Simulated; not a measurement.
## CeO2 (Fm-3m): thermal expansion from first principles

How much does CeO2 expand with temperature?

Calculated with an electronic-structure code; DFT PBE, scalar-relativistic, plane waves, PAW.

## Step 1: The structure

It takes space group Fm-3m (No. 225, cubic). The conventional cell has a = 5.407 Å, b = 5.407 Å, c = 5.407 Å, α = 90.00°, β = 90.00°, γ = 90.00°. Ce has 8 O at 2.34 Å nearest. O has 4 Ce at 2.34 Å nearest. Farther neighbours and most contacts between anions are not listed.

Structure file:

```cif
data_structure
_symmetry_space_group_name_H-M 'Fm-3m'
_symmetry_Int_Tables_number 225
_cell_length_a 5.4073
_cell_length_b 5.4073
_cell_length_c 5.4073
_cell_angle_alpha 90.000
_cell_angle_beta 90.000
_cell_angle_gamma 90.000
_cell_volume 158.10
loop_
_atom_site_label
_atom_site_type_symbol
_atom_site_symmetry_multiplicity
_atom_site_Wyckoff_symbol
_atom_site_fract_x
_atom_site_fract_y
_atom_site_fract_z
_atom_site_occupancy
Ce1 Ce 4 a 0.00000 0.00000 0.00000 1
O1 O 8 c 0.25000 0.75000 0.75000 1
```

## Step 2: A first coarse run

Before spending time, one coarse run tells the gap and the pressure of the starting cell.

The input, input.yaml:

```yaml
crystal:
  lattice:
    - [0.0, 2.70365, 2.70365]
    - [2.70365, 0.0, 2.70365]
    - [2.70365, 2.70365, 0.0]
  atoms:
    - { symbol: Ce, position: [0.0, 0.0, 0.0] }
    - { symbol: O, position: [0.25, 0.25, 0.25] }
    - { symbol: O, position: [0.75, 0.75, 0.75] }
kpoints:
  mp_grid: { grid: [6, 6, 6] }
hamiltonian:
  xc: pbe
scf:
  occupations: { method: gaussian, width: 0.1 }
output:
  forces: true
  stress: true
  eigenvalues: true
```

Command:

```sh
$ dft run input.yaml --threads 4 --pin off --max-ram 8192MiB --backend cpu --events-out ev --progress --plain --runs-dir out
```

Numbers of over 12 decimals in the logs are rounded to 6 here.

What it wrote:

```text
band count auto-derived: 22 (N_el = 24.0; filled up to band 12; 16 by the electrons, moments and atoms)
Engine: dft, aarch64-unknown-linux-gnu
Pseudopotentials: kind: paw
Pseudopotential: Ce, paw, valence charge 12, recommended cutoff 420 eV (normal), Ce.paw
Pseudopotential: O, paw, valence charge 6, recommended cutoff 420 eV (normal), O.paw
Functional definition: PBE
  parameter kappa = 0.804
  parameter beta = 0.066725
  exchange = pbe_x(kappa = kappa, mu = beta*pi^2/3)
  correlation = pbe_c(beta = beta)
Crystal: 3 atoms, lattice volume = 39.526 Å³
Basis set: ecut = 420 eV, 749 PW (Γ), exchange–correlation on 54×54×54 points (8 copies of the dense FFT grid, shifted against one another)
Bands: 22, of which v1, the nominal top of the filled ones, is band 12 counted from 1 (11 counted from 0)
Symmetry: 48 space group operations
Space group: Fm-3m (ITA 225), of the structure as read, at distance tolerance 3.4e-5 Å
k-points: 16 of 216
Non-local potential: Ce, projectors of the file, l = 0: 3, l = 1: 2, l = 2: 2, l = 3: 3
Non-local potential: O, projectors of the file, l = 0: 2, l = 1: 2, l = 2: 1
PAW form: soft (Blöchl's): semilocal exchange-correlation on the pseudo side does not see the compensation charge
PAW one-centre angular grid: Ce, 590 points (default); XC on 64 Gauss nodes
PAW one-centre angular grid: O, 110 points (default); XC on 64 Gauss nodes
Initial density: superposition of atomic densities (neutral atoms: chi_scale 0, normalization atom), corrected by the library's trained network
Initial wavefunctions: pseudopotential atomic-orbital guess
Functional: x = pbe(κ = 0.804, μ = 0.219515), c = pbe(β = 0.066725)
SCF iter   1: F=—  HF=-7715.801106 eV  |F-HF|=—  |Δ(HF+E_count)|=         —  Δρ=4.36e-3  dr2=4.44e-3  ethr=1.77e-3  ⟨swp⟩=5.2  Hψ=1766  notcnv=0
preconditioner: auto → none  [insulator: Δε(μ)=2.134 eV  Ē_g=11.864 eV  σ=0.100 eV  W_gap=1.00  n_scr=14 (ndim 8)  ℏωp=27.7 eV  f_vac=0.032  D(μ)=0.00/eV (n_scr^D=0)  ε∞_Penn≈6.5]
SCF iter   2: F=—  HF=-7715.805399 eV  |F-HF|=—  |Δ(HF+E_count)|=   4.29e-3  Δρ=7.32e-3  dr2=2.31e-2  ethr=1.85e-5  ⟨swp⟩=2.4  Hψ=741  notcnv=0
SCF iter   3: F=—  HF=-7715.805784 eV  |F-HF|=—  |Δ(HF+E_count)|=   3.85e-4  Δρ=6.75e-3  dr2=2.00e-2  ethr=1.85e-5  ⟨swp⟩=2.0  Hψ=608  notcnv=0
SCF iter   4: F=—  HF=-7715.804128 eV  |F-HF|=—  |Δ(HF+E_count)|=   1.66e-3  Δρ=2.44e-3  dr2=2.45e-3  ethr=1.85e-5  ⟨swp⟩=3.0  Hψ=535  notcnv=0
SCF iter   5: F=—  HF=-7715.804205 eV  |F-HF|=—  |Δ(HF+E_count)|=   7.72e-5  Δρ=3.06e-4  dr2=3.91e-5  ethr=1.02e-5  ⟨swp⟩=1.0  Hψ=304  notcnv=0
SCF iter   6: F=—  HF=-7715.804156 eV  |F-HF|=—  |Δ(HF+E_count)|=   4.92e-5  Δρ=3.80e-5  dr2=2.83e-7  ethr=1.63e-7  ⟨swp⟩=2.4  Hψ=424  notcnv=0
SCF iter   7: F=-7715.804157 eV  HF=-7715.804157 eV  |F-HF|=2.56e-10  |Δ(HF+E_count)|=   4.23e-7  Δρ=5.82e-6  dr2=2.00e-8  ethr=4.17e-10  ⟨swp⟩=9.0  Hψ=1695  notcnv=0
SCF 1 converged in 7 iterations: F = -7715.804157 eV  dr2 = 2.00e-8
  greatest PAW one-centre occupation: 0.988 electrons in one spin orbital (limit 2), on the Ce atom at site 0 (counted from 0), in its partial waves of l = 0
SCF converged after 7 iterations
Free energy (F): -7715.804157 eV
Harris-Foulkes:  -7715.804157 eV  (|F-HF|=2.56e-10)
Internal energy: -7715.804157 eV  (E = F + TS)
E sigma→0 (E₀):  -7715.804157 eV
Fermi energy:    12.182734 eV
--- Per-component energies (eV) ---
  E_band       = 32.012649
  E_kinetic    = 740.497818
  E_local      = -918.588320  (includes V_loc(G=0)·N_el)
  E_nonlocal   = 31.567315
  E_hartree    = 327.461162
  E_xc         = -380.203782
  E_vxc        = -448.054032  (∫ρ·V_xc dr)
  E_paw        = -5785.927366  (= ΣΔE_a)
  E_vpaw       = -28.335166  (= ΣTr[D̂ρ^β])
  E_aug_tail   = 0.004861  (compensation charges beyond the density's cutoff)
  E_ewald      = -1730.615845
  E_smearing   = -0.000000  (= −TS)
  E_closure    = 0.000000  (closes the sum)
  Σ components = -7715.804157   (vs F -7715.804157, Δ=0.00e0)
--- Forces (eV/Å), atoms counted from 1 ---
  atom   1  Ce    -0.00000000     0.00000000    -0.00000000
  atom   2  O      0.00000000     0.00000000     0.00000000
  atom   3  O      0.00000000     0.00000000     0.00000000
  max |Σ_I F_I| component: 4.63e-17 eV/Å
--- Stress (GPa, compression-positive) ---
        5.867947       0.000000       0.000000
        0.000000       5.867947      -0.000000
        0.000000      -0.000000       5.867947
  P = ⅓ Tr σ = 5.8679 GPa (58.679 kbar)
--- Band table (eV; the first three rows and the last of 16) ---
  k-point 0: bands = [... 8 lower, 7.3436, 10.6193, 10.6193, 10.6193, 13.5626, 13.5626, 13.5626, 13.8153, ... 6 higher]
  k-point 1: bands = [... 8 lower, 8.0175, 10.3931, 10.5259, 10.5259, 13.5337, 13.5337, 13.5650, 13.8466, ... 6 higher]
  k-point 2: bands = [... 8 lower, 9.3055, 10.1302, 10.4240, 10.4240, 13.4556, 13.4556, 13.5051, 13.5698, ... 6 higher]
  k-point 15: bands = [... 8 lower, 10.1003, 10.2788, 10.4721, 10.5756, 13.3221, 13.4038, 13.4131, 13.5679, ... 6 higher]
```

Elapsed: 0.97 s, on 4 threads of Arm Neoverse V1, shared host; peak memory 0.3 GiB.

The column dr2 measures how far the density is from self-consistency, as an energy; F and HF (Harris–Foulkes) agree once it is small.

This step gave:

```yaml
pressure: 5.868 GPa
gap_on_the_k_mesh: 2.107 eV
volume_per_atom: 13.18 Å³
```

The start is under 5.9 GPa at this level and looks like an insulator or semiconductor on this mesh.

## Step 3: Finding the static equilibrium

Phonons are second derivatives about a minimum, so cell and atoms are relaxed first, inside the symmetry of the start.

input.yaml, the sections that differ from step 2:

```yaml
kpoints:
  mp_grid: { grid: [10, 10, 10] }
scf:
  occupations: { method: gaussian, width: 0.02 }
relax:
  adjacent_minimum: "off"
  f_tol: 0.005
  max_steps: 80
  cell: { stress_tol: 0.05 }
# crystal, hamiltonian, output: as in step 2
```

What it wrote:

```text
[...]
Crystal: 3 atoms, lattice volume = 39.526 Å³
Basis set: ecut = 420 eV, 749 PW (Γ), exchange–correlation on 54×54×54 points (8 copies of the dense FFT grid, shifted against one another)
Bands: 22, of which v1, the nominal top of the filled ones, is band 12 counted from 1 (11 counted from 0)
Symmetry: 48 space group operations
[...]
k-points: 47 of 1000
[...]
SCF iter   1: F=—  HF=-7715.799843 eV  |F-HF|=—  |Δ(HF+E_count)|=         —  Δρ=4.40e-3  dr2=4.52e-3  ethr=1.77e-3  ⟨swp⟩=6.0  Hψ=4920  notcnv=0
[...]
SCF iter   8: F=-7715.803666 eV  HF=-7715.803666 eV  |F-HF|=1.57e-9  |Δ(HF+E_count)|=   7.78e-9  Δρ=3.79e-6  dr2=4.24e-9  ethr=1.45e-10  ⟨swp⟩=3.0  Hψ=2960  notcnv=0
SCF 1 converged in 8 iterations: F = -7715.803666 eV  dr2 = 4.24e-9
[...]
relax step   1: F+E_penalty+E_count = -7715.80366556 eV  Δ(F+E_penalty+E_count) = +0.000e0 eV  max|allowed force component| = 2.621e-17 eV/Å  Δτ_max = 0.0000 Å  P = +5.866 GPa  Ω = 39.526 Å³  (8 SCF iters, dr2 threshold 1.00e-7 eV, accepted)
Crystal: 3 atoms, lattice volume = 41.620 Å³
Basis set: ecut = 420 eV, 869 PW (Γ), exchange–correlation on 54×54×54 points (8 copies of the dense FFT grid, shifted against one another)
[...]
iter 1 solved again at ethr=3.83e-4 eV; its pass at ethr=3.10e-3 eV (dr2=9.19e-2 eV) is discarded
[...]
SCF iter   8: F=-7715.807197 eV  HF=-7715.807197 eV  |F-HF|=3.28e-9  |Δ(HF+E_count)|=   3.50e-8  Δρ=5.61e-6  dr2=6.33e-9  ethr=3.19e-10  ⟨swp⟩=3.0  Hψ=3415  notcnv=0
SCF 2 converged in 8 iterations: F = -7715.807197 eV  dr2 = 6.33e-9
relax step   2: F+E_penalty+E_count = -7715.80719719 eV  Δ(F+E_penalty+E_count) = -3.532e-3 eV  max|allowed force component| = 1.156e-16 eV/Å  Δτ_max = 0.0000 Å  P = -3.751 GPa  Ω = 41.620 Å³  energy of the carried Pulay correction = -7.599e-3 eV  (8 SCF iters, dr2 threshold 3.00e-7 eV, accepted)
Crystal: 3 atoms, lattice volume = 40.777 Å³
Basis set: ecut = 420 eV, 821 PW (Γ), exchange–correlation on 54×54×54 points (8 copies of the dense FFT grid, shifted against one another)
[...]
SCF iter   6: F=-7715.820693 eV  HF=-7715.820694 eV  |F-HF|=2.66e-7  |Δ(HF+E_count)|=   2.38e-8  Δρ=2.22e-5  dr2=2.91e-7  ethr=1.25e-9  ⟨swp⟩=5.4  Hψ=5223  notcnv=0
SCF 3 converged in 6 iterations: F = -7715.820693 eV  dr2 = 2.91e-7
relax step   3: F+E_penalty+E_count = -7715.82069345 eV  Δ(F+E_penalty+E_count) = -1.350e-2 eV  max|allowed force component| = 8.172e-17 eV/Å  Δτ_max = 0.0000 Å  P = -0.177 GPa  Ω = 40.777 Å³  energy of the carried Pulay correction = -4.589e-3 eV  (6 SCF iters, dr2 threshold 3.00e-7 eV, accepted)
[...]
relax step   4: F+E_penalty+E_count = -7715.82086283 eV  Δ(F+E_penalty+E_count) = -1.694e-4 eV  max|allowed force component| = 9.098e-17 eV/Å  Δτ_max = 0.0000 Å  P = +0.008 GPa  Ω = 40.736 Å³  energy of the carried Pulay correction = -4.441e-3 eV  (4 SCF iters, dr2 threshold 7.86e-8 eV, accepted)
[...]
relax step   5: F+E_penalty+E_count = -7715.82611117 eV  Δ(F+E_penalty+E_count) = -5.248e-3 eV  max|allowed force component| = 9.560e-17 eV/Å  Δτ_max = 0.0000 Å  P = +0.221 GPa  Ω = 40.736 Å³  stress off target by 2.21e-1 GPa  SCF on the basis re-selected at this cell (its energy is not comparable with the rows above)  (8 SCF iters)
[...]
relax step   6: F+E_penalty+E_count = -7715.82597188 eV  Δ(F+E_penalty+E_count) = +1.393e-4 eV  max|allowed force component| = 8.635e-17 eV/Å  Δτ_max = 0.0000 Å  P = +0.009 GPa  Ω = 40.785 Å³  energy of the carried Pulay correction = -1.742e-4 eV  (4 SCF iters, dr2 threshold 1.22e-7 eV, accepted)
[...]
SCF iter   6: F=-7715.826146 eV  HF=-7715.826146 eV  |F-HF|=2.73e-12  |Δ(HF+E_count)|=  2.36e-11  Δρ=9.87e-8  dr2=2.82e-12  ethr=1.00e-12  ⟨swp⟩=5.9  Hψ=3867  notcnv=0
SCF 7 converged in 6 iterations: F = -7715.826146 eV  dr2 = 2.82e-12
relax step   7: F+E_penalty+E_count = -7715.82614641 eV  Δ(F+E_penalty+E_count) = -1.745e-4 eV  max|allowed force component| = 1.110e-16 eV/Å  Δτ_max = 0.0000 Å  P = +0.013 GPa  Ω = 40.785 Å³  stress off target by 1.26e-2 GPa  SCF on the basis re-selected at this cell (its energy is not comparable with the rows above)  (6 SCF iters)
[...]
SCF converged after 6 iterations
Free energy (F): -7715.826146 eV
[...]
Internal energy: -7715.826146 eV  (E = F + TS)
E sigma→0 (E₀):  -7715.826146 eV
Fermi energy:    11.668044 eV
[...]
--- Stress (GPa, compression-positive) ---
        0.012616      -0.000000      -0.000000
       -0.000000       0.012616      -0.000000
       -0.000000      -0.000000       0.012616
  P = ⅓ Tr σ = 0.0126 GPa (0.126 kbar)
--- Band table (eV; the first three rows and the last of 47) ---
  k-point 0: bands = [... 8 lower, 7.0166, 10.1612, 10.1612, 10.1612, 12.9332, 12.9332, 12.9332, 13.1612, ... 6 higher]
  k-point 1: bands = [... 8 lower, 7.2606, 10.0671, 10.1235, 10.1235, 12.9248, 12.9248, 12.9340, 13.1740, ... 6 higher]
  k-point 2: bands = [... 8 lower, 7.8886, 9.8638, 10.0376, 10.0376, 12.8951, 12.8951, 12.9362, 13.1902, ... 6 higher]
  k-point 46: bands = [... 8 lower, 9.6345, 9.7667, 10.0401, 10.1173, 12.7016, 12.7924, 12.8073, 12.9706, ... 6 higher]
--- Relaxed structure (5 steps of the walk, 5 accepted, 2 SCFs on fresh bases) ---
  F+E_penalty+E_count = -7715.82614641 eV   max|allowed force component| = 1.110e-16 eV/Å   (the final SCF, on the basis selected at the relaxed cell)
  cell:  # Å, volume = 40.7851 Å³
    - [0, 2.732062, 2.732062]
    - [2.732062, 0, 2.732062]
    - [2.732062, 2.732062, 0]
  atoms:
    - { symbol: Ce, position: [0, 0, 0] }
    - { symbol: O, position: [0.25, 0.25, 0.25] }
    - { symbol: O, position: [0.750000, 0.750000, 0.750000] }
```

Elapsed: 5.7 s, on 4 threads; peak memory 0.37 GiB; 20 s of CPU time.

The steps of the relaxation:

| step | energy less that of the first step (eV) | largest force component (eV/Å) | pressure (GPa) | volume (Å³) |
| --- | --- | --- | --- | --- |
| 1 | 0.0000 | 0.0000 | 5.87 | 39.53 |
| 2 | -0.0035 | 0.0000 | -3.75 | 41.62 |
| 3 | -0.0170 | 0.0000 | -0.18 | 40.78 |
| 4 | -0.0172 | 0.0000 | 0.01 | 40.74 |
| 5* | -0.0224 | 0.0000 | 0.22 | 40.74 |
| 6 | -0.0223 | 0.0000 | 0.01 | 40.79 |
| 7* | -0.0225 | 0.0000 | 0.01 | 40.79 |

Relaxation steps marked * repeat the geometry before them on a plane-wave basis chosen anew for their cell, so energy and pressure can jump there.

The run keeps the 48 symmetry operations that it works with, so distortions that break them were not tested.

| conventional cell, symmetrised | before | after | change |
| --- | --- | --- | --- |
| a (Å) | 5.407 | 5.464 | +1.1 % |
| b (Å) | 5.407 | 5.464 | +1.1 % |
| c (Å) | 5.407 | 5.464 | +1.1 % |
| volume (Å³/atom) | 13.18 | 13.60 | +3.2 % |

Final coordinates:

```
Ce O
1.0
     0.00000    2.73206    2.73206
     2.73206    0.00000    2.73206
     2.73206    2.73206    0.00000
Ce O
1 2
Direct
  0.00000 0.00000 0.00000
  0.25000 0.25000 0.25000
  0.75000 0.75000 0.75000
```

Numbers from this step:

```yaml
pressure: 0.01262 GPa
gap_on_the_k_mesh: 1.920 eV
volume_per_atom: 13.60 Å³
```

The relaxation ends with a pressure of 0.01 GPa.

## Step 4: Relaxing to small residual forces and stress

The thresholds are tightened for a last relaxation ahead of the phonons, and where mesh or smearing change with them the cell follows.

The input, input.yaml:

```yaml
crystal:
  lattice:
    - [0.0, 2.7320622393, 2.7320622393]
    - [2.7320622393, 0.0, 2.7320622393]
    - [2.7320622393, 2.7320622393, 0.0]
  atoms:
    - { symbol: Ce, position: [0.0, 0.0, 0.0] }
    - { symbol: O, position: [0.25, 0.25, 0.25] }
    - { symbol: O, position: [0.75, 0.75, 0.75] }
kpoints:
  mp_grid: { grid: [12, 12, 12] }
hamiltonian:
  xc: pbe
scf:
  occupations: { method: fixed }
output:
  forces: true
  stress: true
  eigenvalues: true
relax:
  adjacent_minimum: "off"
  f_tol: 0.001
  max_steps: 60
  cell: { stress_tol: 0.01 }
```

What it wrote:

```text
[...]
Crystal: 3 atoms, lattice volume = 40.785 Å³
Basis set: ecut = 420 eV, 821 PW (Γ), exchange–correlation on 54×54×54 points (8 copies of the dense FFT grid, shifted against one another)
Bands: 16, of which v1, the nominal top of the filled ones, is band 12 counted from 1 (11 counted from 0)
Symmetry: 48 space group operations
[...]
k-points: 72 of 1728
[...]
k-point 71: bands = [... 8 lower, 9.6935, 9.6935, 10.0483, 10.1084, 12.6940, 12.8033, 12.8033, 13.0367]
--- Relaxed structure (3 steps of the walk, 3 accepted, 1 SCFs on fresh bases) ---
[...]
cell:  # Å, volume = 40.7879 Å³
    - [0, 2.732125, 2.732125]
    - [2.732125, 0, 2.732125]
    - [2.732125, 2.732125, 0]
  atoms:
    - { symbol: Ce, position: [0, 0, 0] }
    - { symbol: O, position: [0.25, 0.25, 0.25] }
    - { symbol: O, position: [0.75, 0.75, 0.75] }
[key lines of the parts left out:]
SCF converged after 9 iterations
Free energy (F): -7715.826114 eV
Fermi energy:    10.727952 eV
P = ⅓ Tr σ = 0.0003 GPa (0.003 kbar)
```

It took 3.8 s on 4 threads; peak memory 0.38 GiB; 14 s of CPU time.

Little changed from the start: no atom moved by 0.005 Å and no cell edge by 0.1 %.

Numbers from this step:

```
pressure          : 2.80e-4 GPa
gap on the k-mesh : 1.899 eV
```

The residual pressure is 2.8e-4 GPa, small enough for phonons.

(Continued in part 2 of 3.)

[Logs are printed without paths, hosts, clocks, repeated set-up lines and the standing remarks that a program may print on its own settings, such as how far it seeks lower states.]

[Hosts, paths, dates, database ids (printed as entryN), source tags and the programs' standing remarks are cut or masked in the printed files.]

[A step with changed settings may run another functional than the one named; its input shows which.]
